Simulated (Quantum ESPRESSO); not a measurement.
# Carriers in BaCaS2 (invented, CuAu-ordered zincblende type), part 6 of 7

How do electrons and holes move in BaCaS2 (invented, CuAu-ordered zincblende type)? Find the band edges, their curvature and the transport coefficients against doping.

Quantum ESPRESSO 7.5; DFT PBE, scalar-relativistic, plane waves, SG15 norm-conserving pseudopotentials.

So far. Step 4 (Ground state): At this level the gap is 2.47 eV on the k-mesh of the self-consistent run, which can miss the band edges. Step 6 (Bands along a path): The path shows an indirect gap of 2.47 eV (valence top at M, conduction bottom at Γ). The least direct gap is 3.01 eV. The relaxed cell has a = 4.746, c = 6.548 Å (conventional setting).

## Step 9: Curvature at the band edges

Central differences along 13 directions give the curvature at each extremum. Two step lengths are used, which the caption names.

Input file bands.in:

```
&CONTROL
  verbosity = 'high'
  calculation = 'bands'
  prefix      = 'x'
  outdir      = './tmp'
  pseudo_dir  = './pseudo'
/
&SYSTEM
  nbnd = 26
  ibrav       = 0
  nat         = 4
  ntyp        = 3
  ecutwfc     = 60.0
  occupations = 'fixed'
/
&ELECTRONS
  diago_full_acc = .true.
  diago_thr_init = 1.0d-9
  conv_thr         = 1.0d-12
  mixing_beta      = 0.7
  electron_maxstep = 100
/
ATOMIC_SPECIES
 Ca     40.0780  Ca.upf
 Ba    137.3270  Ba.upf
 S      32.0600  S.upf
CELL_PARAMETERS angstrom
     4.745840652    0.000000000    0.000000000
     0.000000000    4.745840652    0.000000000
     0.000000000    0.000000000    6.547623763
ATOMIC_POSITIONS crystal
 Ca     0.000000000   0.000000000   0.000000000
 Ba     0.500000000   0.500000000   0.500000000
 S      0.000000000   0.500000000   0.215389768
 S      0.500000000   0.000000000   0.784610232
K_POINTS crystal
 265
   0.000000000  0.000000000  0.000000000 1
   0.006042592  0.000000000  0.000000000 1
   0.000000000  0.006042592  0.000000000 1
   0.000000000  0.000000000  0.008336693 1
   0.004272758  0.004272758  0.000000000 1
   0.004272758 -0.004272758  0.000000000 1
   0.004272758  0.000000000  0.005894933 1
   0.004272758  0.000000000 -0.005894933 1
      [... 257 more points cut here ...]
```

Command:

```console
$ OMP_NUM_THREADS=1 mpirun -n 4 pw.x -nk 4 -in bands.in > bands.out
```

Log:

```text
[banner, memory and clock lines left out]
Program PWSCF v.7.5

     Atomic positions and unit cell read from directory:
     ./tmp/x.save/

     Message from routine setup:
     using ibrav=0 with symmetry is DISCOURAGED, use correct ibrav instead

     G-vector sticks info

     bravais-lattice index     =            0
     lattice parameter (alat)  =       8.9683  a.u.
     unit-cell volume          =     995.1914 (a.u.)^3
     number of atoms/cell      =            4
     number of atomic types    =            3
     number of electrons       =        32.00
     number of Kohn-Sham states=           26
     kinetic-energy cutoff     =      60.0000  Ry
     charge density cutoff     =     240.0000  Ry
     Exchange-correlation= PBE
                           (   1   4   3   4   0   0   0)

     celldm(1)=   8.968339  celldm(2)=   0.000000  celldm(3)=   0.000000
     celldm(4)=   0.000000  celldm(5)=   0.000000  celldm(6)=   0.000000

     crystal axes: (cart. coord. in units of alat)
               a(1) = (   1.000000   0.000000   0.000000 )
               a(2) = (   0.000000   1.000000   0.000000 )
               a(3) = (   0.000000   0.000000   1.379655 )

     reciprocal axes: (cart. coord. in units 2 pi/alat)
               b(1) = (  1.000000  0.000000  0.000000 )
               b(2) = (  0.000000  1.000000  0.000000 )
               b(3) = (  0.000000  0.000000  0.724819 )

     PseudoPot. # 1 for Ca read from file:
     ./pseudo/Ca.upf
     Pseudo is Norm-conserving, Zval = 10.0
     Using radial grid of  602 points,  6 beta functions with:
                l(1) =   0
                l(2) =   0
                l(3) =   1
                l(4) =   1
                l(5) =   2
                l(6) =   2

     PseudoPot. # 2 for Ba read from file:
     ./pseudo/Ba.upf
     Pseudo is Norm-conserving, Zval = 10.0
     Using radial grid of  602 points,  8 beta functions with:
                l(1) =   0
                l(2) =   0
                l(3) =   1
                l(4) =   1
                l(5) =   2
                l(6) =   2
                l(7) =   3
                l(8) =   3

     PseudoPot. # 3 for S  read from file:
     ./pseudo/S.upf
     Pseudo is Norm-conserving, Zval =  6.0
     Using radial grid of  602 points,  4 beta functions with:
                l(1) =   0
                l(2) =   0
                l(3) =   1
                l(4) =   1

     atomic species   valence    mass     pseudopotential
     Ca               10.00    40.07800     Ca( 1.00)
     Ba               10.00   137.32700     Ba( 1.00)
     S                 6.00    32.06000     S ( 1.00)

      8 Sym. Ops. (no inversion) found

   Cartesian axes

     site n.     atom                  positions (alat units)
         1        Ca     tau(   1) = (   0.0000000   0.0000000   0.0000000  )
         2        Ba     tau(   2) = (   0.5000000   0.5000000   0.6898276  )
         3        S      tau(   3) = (   0.0000000   0.5000000   0.2971636  )
         4        S      tau(   4) = (   0.5000000   0.0000000   1.0824916  )

   Crystallographic axes

     site n.     atom                  positions (cryst. coord.)
         1        Ca     tau(   1) = (  0.0000000  0.0000000  0.0000000  )
         2        Ba     tau(   2) = (  0.5000000  0.5000000  0.5000000  )
         3        S      tau(   3) = (  0.0000000  0.5000000  0.2153898  )
         4        S      tau(   4) = (  0.5000000  0.0000000  0.7846102  )

     number of k points=   265
                       cart. coord. in units 2pi/alat
        k(    1) = (   0.0000000   0.0000000   0.0000000), wk =   0.0075472
        k(    2) = (   0.0060426   0.0000000   0.0000000), wk =   0.0075472
        k(    3) = (   0.0000000   0.0060426   0.0000000), wk =   0.0075472
        k(    4) = (   0.0000000   0.0000000   0.0060426), wk =   0.0075472
        k(    5) = (   0.0042728   0.0042728   0.0000000), wk =   0.0075472
        k(    6) = (   0.0042728  -0.0042728   0.0000000), wk =   0.0075472
        [...]

                       cryst. coord.
        k(    1) = (   0.0000000   0.0000000   0.0000000), wk =   0.0075472
        k(    2) = (   0.0060426   0.0000000   0.0000000), wk =   0.0075472
        k(    3) = (   0.0000000   0.0060426   0.0000000), wk =   0.0075472
        k(    4) = (   0.0000000   0.0000000   0.0083367), wk =   0.0075472
        k(    5) = (   0.0042728   0.0042728   0.0000000), wk =   0.0075472
        k(    6) = (   0.0042728  -0.0042728   0.0000000), wk =   0.0075472
        [...]

     Dense  grid:    62529 G-vectors     FFT dimensions: (  45,  45,  64)

     Dynamical RAM for                 wfc:       3.10 MB

     Dynamical RAM for     wfc (w. buffer):       3.10 MB

     Dynamical RAM for           str. fact:       2.86 MB

     Dynamical RAM for           local pot:       0.00 MB

     Dynamical RAM for          nlocal pot:       7.87 MB

     Dynamical RAM for                qrad:       8.96 MB

     Dynamical RAM for          rho,v,vnew:       5.83 MB

     Dynamical RAM for           G-vectors:       4.05 MB

     Dynamical RAM for          h,s,v(r/c):       0.12 MB

     Dynamical RAM for          <psi|beta>:       0.03 MB

     Dynamical RAM for                 psi:       6.20 MB

     Dynamical RAM for                hpsi:       6.20 MB

     Dynamical RAM for      wfcinit/wfcrot:       6.21 MB

     The potential is recalculated from file :
     ./tmp/x.save/charge-density

     Starting wfcs are random

     Band Structure Calculation
     Davidson diagonalization with overlap

     Computing kpt #:     1  of    67 on this pool

     Computing kpt #:     2  of    67 on this pool

     Computing kpt #:     3  of    67 on this pool
     c_bands:  2 eigenvalues not converged

     Computing kpt #:     4  of    67 on this pool

     Computing kpt #:     5  of    67 on this pool

     Computing kpt #:     6  of    67 on this pool

     Computing kpt #:     7  of    67 on this pool
     c_bands:  2 eigenvalues not converged

     Computing kpt #:     8  of    67 on this pool
     c_bands:  1 eigenvalues not converged

     Computing kpt #:     9  of    67 on this pool
     c_bands:  1 eigenvalues not converged

     Computing kpt #:    10  of    67 on this pool
     c_bands:  2 eigenvalues not converged

     Computing kpt #:    11  of    67 on this pool

     Computing kpt #:    12  of    67 on this pool

     Computing kpt #:    13  of    67 on this pool
     c_bands:  1 eigenvalues not converged

     Computing kpt #:    14  of    67 on this pool
     c_bands:  1 eigenvalues not converged

     Computing kpt #:    15  of    67 on this pool
     c_bands:  2 eigenvalues not converged

     Computing kpt #:    16  of    67 on this pool
     c_bands:  2 eigenvalues not converged

[...]
c_bands:  1 eigenvalues not converged

[...]
c_bands:  2 eigenvalues not converged

[...]
c_bands:  1 eigenvalues not converged

[...]
c_bands:  1 eigenvalues not converged

[...]
c_bands:  1 eigenvalues not converged

[...]
c_bands:  1 eigenvalues not converged

[...]
c_bands:  1 eigenvalues not converged

[...]
c_bands:  2 eigenvalues not converged

[...]
c_bands:  2 eigenvalues not converged

[...]
c_bands:  2 eigenvalues not converged

[...]
c_bands:  2 eigenvalues not converged

[...]
c_bands:  1 eigenvalues not converged

[...]
c_bands:  2 eigenvalues not converged

[...]
c_bands:  2 eigenvalues not converged

[...]
c_bands:  2 eigenvalues not converged

[...]
Computing kpt #:    60  of    67 on this pool

     Computing kpt #:    61  of    67 on this pool

     Computing kpt #:    62  of    67 on this pool

     Computing kpt #:    63  of    67 on this pool

     Computing kpt #:    64  of    67 on this pool

     Computing kpt #:    65  of    67 on this pool

     Computing kpt #:    66  of    67 on this pool

     Computing kpt #:    67  of    67 on this pool

     ethr =  1.00E-09,  avg # of iterations = 93.4

     End of band structure calculation

          k = 0.0000 0.0000 0.0000 (  7767 PWs)   bands (ev):

   -36.1379 -22.8040 -17.2160 -17.1317 -17.1317  -8.5171  -8.0659  -8.0659
    -7.0098  -6.1907   1.8383   2.4485   2.4485   2.5255   2.8662   2.8662
     5.8803   6.5094   7.9068   8.2512   8.5000   9.3365   9.3365   9.5047
    10.1563  10.1734

          k = 0.0060 0.0000 0.0000 (  7763 PWs)   bands (ev):

   -36.1379 -22.8040 -17.2160 -17.1317 -17.1317  -8.5171  -8.0661  -8.0659
    -7.0096  -6.1907   1.8384   2.4483   2.4486   2.5256   2.8661   2.8662
     5.8810   6.5094   7.9068   8.2509   8.4998   9.3349   9.3371   9.5059
    10.1561  10.1735

          k = 0.0000 0.0060 0.0000 (  7763 PWs)   bands (ev):

   -36.1379 -22.8040 -17.2160 -17.1317 -17.1317  -8.5171  -8.0661  -8.0659
    -7.0096  -6.1907   1.8384   2.4483   2.4486   2.5256   2.8661   2.8662
     5.8810   6.5094   7.9068   8.2509   8.4998   9.3349   9.3371   9.5059
    10.1561  10.1738

          k = 0.0000 0.0000 0.0060 (  7763 PWs)   bands (ev):

   -36.1379 -22.8040 -17.2160 -17.1317 -17.1317  -8.5172  -8.0659  -8.0659
    -7.0096  -6.1907   1.8383   2.4485   2.4485   2.5252   2.8662   2.8662
     5.8809   6.5095   7.9070   8.2514   8.4998   9.3367   9.3367   9.5044
    10.1565  10.1735

     [... levels at further points cut ...]
          k = 0.0349-0.0349-0.3973 (  7816 PWs)   bands (ev):

   -36.1379 -22.8037 -17.2158 -17.1320 -17.1320  -8.5734  -8.0745  -8.0676
    -6.8038  -6.3175   1.9125   2.1484   2.3982   2.4107   2.8854   2.8882
     6.9036   7.1934   7.3281   8.5173   8.6745   9.0129   9.5355   9.7941
     9.8510  10.1430

     XML data file, pseudopotentials, collected wavefunctions
```

The job ended after 4.5 min (4 MPI ranks of Intel Xeon Platinum 8375C at 2.90GHz (Ice Lake), shared host; peak memory 0.09 GiB).

This step gave:

- gap: 2.469 eV
- least direct gap at the extrema: 3.014 eV

Principal masses from central differences at 0.008 and 0.03 1/Å; none where several bands meet, where no mass tensor could be fitted or where the gap at the point is too small for a parabola; 0.04 and 0.08 1/Å away from Γ, extrapolated to zero step, since the plane-wave count jumps with k. Band extrema:

```csv
band,point,k1,k2,k3,valleys in the zone,degeneracy,E - E_VBM (eV),direct gap there (eV),m1 (m_e),m2 (m_e),m3 (m_e),DOS mass of one valley (m_e),conductivity mass (m_e),non-parabolicity (1/eV)
conduction,Γ,0,0,0,1,1,2.469,3.014,0.391,0.391,0.402,0.395,0.395,-
conduction,A,0.5,0.5,0.5,1,2,3.224,3.705,-,-,-,-,-,-
conduction,"(0.31,-0.5,0)",0.3131,0.5,0,4,1,3.245,3.348,0.949,1.59,3.44,1.73,1.52,-
valence,M,0.5,0.5,0,1,1,0,3.331,0.888,2.17,2.17,1.61,1.46,-
valence,Z,0,0,0.5,1,2,-0.5218,4.061,-,-,-,-,-,-
```

Cartesian directions of the cell. Directional masses, by row:

```csv
band,point,branch from the edge,offset from the edge (eV),m along 100 (m_e),m along 010 (m_e),m along 001 (m_e),m along 110 (m_e),m along 101 (m_e),m along 011 (m_e),m along 111 (m_e)
conduction,Γ,1,0,0.391,0.391,0.402,0.391,0.396,0.396,0.395
conduction,A,1,0,0.781,0.781,3.29,0.791,1.26,1.26,1.06
conduction,A,2,0,0.699,0.699,3.29,0.691,1.15,1.15,0.935
conduction,"(0.31,-0.5,0)",1,0,0.948,3.44,1.59,1.49,1.19,2.17,1.52
valence,M,1,0,2.17,2.17,0.888,2.17,1.26,1.26,1.46
valence,Z,1,0,6.74,6.74,17.6,11.4,9.71,9.71,13
valence,Z,2,0,6.35,6.35,17.6,4.61,9.37,9.37,6.1
```

The refined gap is 2.469 eV, within a few meV of the value on the ground-state mesh. Spin–orbit coupling is left out, and with these heavy atoms it can move the edges and change the masses.

[end of part 6 of 7]

[Launcher and loader lines and one remark on files are left out of these logs.]

[Logs are printed without paths, hosts, clocks, repeated set-up lines and the standing remarks that a program may print on its own settings, such as how far it seeks lower states.]

[Hosts, paths, dates, database ids (printed as entryN), source tags and the programs' standing remarks are cut or masked in the printed files.]
